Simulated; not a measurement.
Rows from a G0W0 calculation on TeWS (2H monolayer) (G0W0 on PBE, plane waves, PAW; PAW set soft_1; 6×6×1 mesh, 342 empty bands, screening to 65 eV, PAW set soft_1 files), in eV. Spin-orbit coupling is left out.

| row | k | band | start | Σx | Σc at the solution | Vxc |
| --- | --- | --- | --- | --- | --- | --- |
| A | Γ | c1 | -2.273 | -13.776 | -3.801 | -18.206 |
| B | Γ | v2 | -5.876 | -19.702 | 1.063 | -18.578 |
| C | (0.167, 0.167, 0.000) | c2 | -2.783 | -14.048 | -3.903 | -18.518 |
| D | (0.167, 0.167, 0.000) | c1 | -3.670 | -13.161 | -3.266 | -16.935 |
| E | Γ | v1 | -5.040 | -17.669 | 0.882 | -16.634 |
| F | (0.167, 0.167, 0.000) | v1 | -5.502 | -18.690 | 1.205 | -17.350 |

Give the quasiparticle energies and the shift of each level.

The quasiparticle equation reads E = start + Σx + Σc(E) − Vxc.

| row | E (eV) | shift (eV) |
| --- | --- | --- |
| A | -1.645 | +0.628 |
| B | -5.936 | −0.060 |
| C | -2.215 | +0.567 |
| D | -3.163 | +0.508 |
| E | -5.193 | −0.153 |
| F | -5.636 | −0.134 |

The gap over the computed points goes from 1.37 eV to 2.03 eV.

Limits: not at the basis limit; coarse mesh for a sheet; no spin-orbit coupling.

The run (G0W0, PBE, TeWS, 3 atoms, k-mesh 6×6×1, cutoff 420 eV, 342 empty bands, screening cutoff 65 eV, contour deformation) took 2.3 min on 4 threads of Arm Neoverse V2, shared host.

[Runs of the session that timed out or met a known fault of the program may be left out.]

[Cells called generated may have been cut or substituted from an entry of the Crystallography Open Database or the Materials Project.]

[Hosts, paths, dates, database ids (printed as entryN), source tags and the programs' standing remarks are cut or masked in the printed files.]
